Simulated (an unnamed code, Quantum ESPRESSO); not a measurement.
## SnO (F-43m): faulty phonon inputs

Aim: a sound run on SnO (F-43m), then inputs with one fault each.

Program: Quantum ESPRESSO 7.5. Level of theory: DFT LDA, scalar-relativistic, plane waves, PseudoDojo norm-conserving pseudopotentials. Results are calculated unless marked as measured.

Most raw output is cut from this account.

The structure was built from a prototype and need not be the compound's stable phase.

## 1. Starting point

The structure is cubic, space group F-43m (No. 216). Conventional cell: a = 5.324 Å, b = 5.324 Å, c = 5.324 Å, α = 90.00°, β = 90.00°, γ = 90.00°. Sn has 4 O at 2.31 Å nearest. Nearest to O lie 4 Sn at 2.31 Å. Farther neighbours and most contacts between anions are not listed.

## 2. Self-consistent run for the response

The response is built on this ground state, so it is converged far tighter than an energy would need. Occupations are smeared.

File scf.in:

```
 &control
    calculation='scf',
    prefix='x',
    outdir='./tmp',
    pseudo_dir='./pseudo',
    tprnfor=.true.,
    tstress=.true.,
 /
 &system
    ibrav=0,
    nat=2,
    ntyp=2,
    ecutwfc=84.0,
    occupations='smearing',
    smearing='mv',
    degauss=0.02,
 /
 &electrons
    conv_thr=1.0d-12,
    mixing_beta=0.7,
    electron_maxstep=100,
 /
ATOMIC_SPECIES
 Sn    118.7100  Sn.upf
 O      15.9990  O.upf
CELL_PARAMETERS angstrom
    -2.661767043    0.000000000    2.661767043
     0.000000000    2.661767043    2.661767043
    -2.661767043    2.661767043    0.000000000
ATOMIC_POSITIONS crystal
 Sn     0.000000000   0.000000000   0.000000000
 O      0.250000000   0.250000000   0.250000000
K_POINTS automatic
 12 12 12 0 0 0
```

The run is started by

```bash
$ OMP_NUM_THREADS=1 mpirun -n 4 pw.x -nk 4 -in scf.in > scf.out
```

It took 38 s on 4 MPI ranks of Arm Neoverse V1, shared host; 2.6 min of CPU time.

Read from the output:

| Item | Value |
| --- | --- |
| volume per atom | 18.86 Å³ |
| pressure | 0.017 GPa |
| gap on the k-mesh | 0 eV |

The cell stands at 0.017 GPa, close enough for phonons.

## 3. Zone-centre response

At q = 0 one unit cell holds all displacements; symmetry groups them into irreducible representations that are solved one by one. With smeared occupations no response to a homogeneous field can be asked.

File ph.in:

```
phonons
 &inputph
    prefix='x',
    outdir='./tmp',
    fildyn='g.dyn',
    tr2_ph=1.0d-18,
    alpha_mix(1)=0.4,
    nmix_ph=8,
 /
0.000000000000 0.000000000000 0.000000000000
```

The run is started by

```bash
$ OMP_NUM_THREADS=1 mpirun -n 4 ph.x -nk 4 -in ph.in > ph.out
```

The job ended after 6.2 min (4 MPI ranks; 25 min of CPU time).

Numbers from this step:

```yaml
largest_acoustic_frequency_at_the_zone_centre_before_the_sum_rule: -1.83 cm⁻¹
highest_optical_zone_centre_mode_no_lo_to_term: 216.9 cm⁻¹
lowest_optical_zone_centre_mode: 216.9 cm⁻¹
```

The acoustic modes at Γ come out as far as 1.8 cm⁻¹ from zero, where they should vanish, a small numerical error.

## 4. Zone-centre response: electron-phonon sums without their files

A fault is put into the input on purpose.

It starts from a fresh copy of the ground state of step 2.

File ph.in:

```
phonons
 &inputph
    prefix='x',
    outdir='./tmp',
    fildyn='b.dyn',
    tr2_ph=1.0d-18,
    alpha_mix(1)=0.4,
    nmix_ph=8,
    electron_phonon='interpolated',
 /
0.000000000000 0.000000000000 0.000000000000
```

Elapsed: 0.79 s, on 4 MPI ranks.

The program refused the input: “Error in routine phq_readin (1)”.

The fault: electron-phonon sums without their files.

The sums need a metal and the stored change of the potential (fildvscf).

## 5. Ground state: a misspelt card

Changes to scf.in since step 2:

```diff
@@ -18,5 +18,5 @@
  &electrons
-    conv_thr=1.0d-12,
+    conv_thr=1.0d-10,
     mixing_beta=0.7,
-    electron_maxstep=100,
+    electron_maxstep=60,
  /
@@ -29,3 +29,3 @@
     -2.661767043    2.661767043    0.000000000
-ATOMIC_POSITIONS crystal
+ATOMIC_POSITION crystal
  Sn     0.000000000   0.000000000   0.000000000
```

The run is started by

```bash
$ OMP_NUM_THREADS=1 mpirun -n 4 pw.x -nk 4 -in scf.in > scf.out
```

It took 0.53 s on 4 MPI ranks.

The program refused the input: “Error in routine pos_iosys (1): atomic position info missing”.

The fault: a misspelt card.

Card names are matched letter by letter.

## 6. What came out

* Electron-phonon sums without their files (ph.x): refused: Error in routine phq_readin (1)
* A misspelt card (pw.x): refused: Error in routine pos_iosys (1): atomic position info missing

An error message ends the chain for electron-phonon sums without their files and a misspelt card.

[Host names and launcher messages were left out of these logs when they were recorded.]

[Logs are printed without paths, hosts, clocks, repeated set-up lines and the standing remarks that a program may print on its own settings, such as how far it seeks lower states.]

[Hosts, paths, dates, database ids (printed as entryN), source tags and the programs' standing remarks are cut or masked in the printed files.]
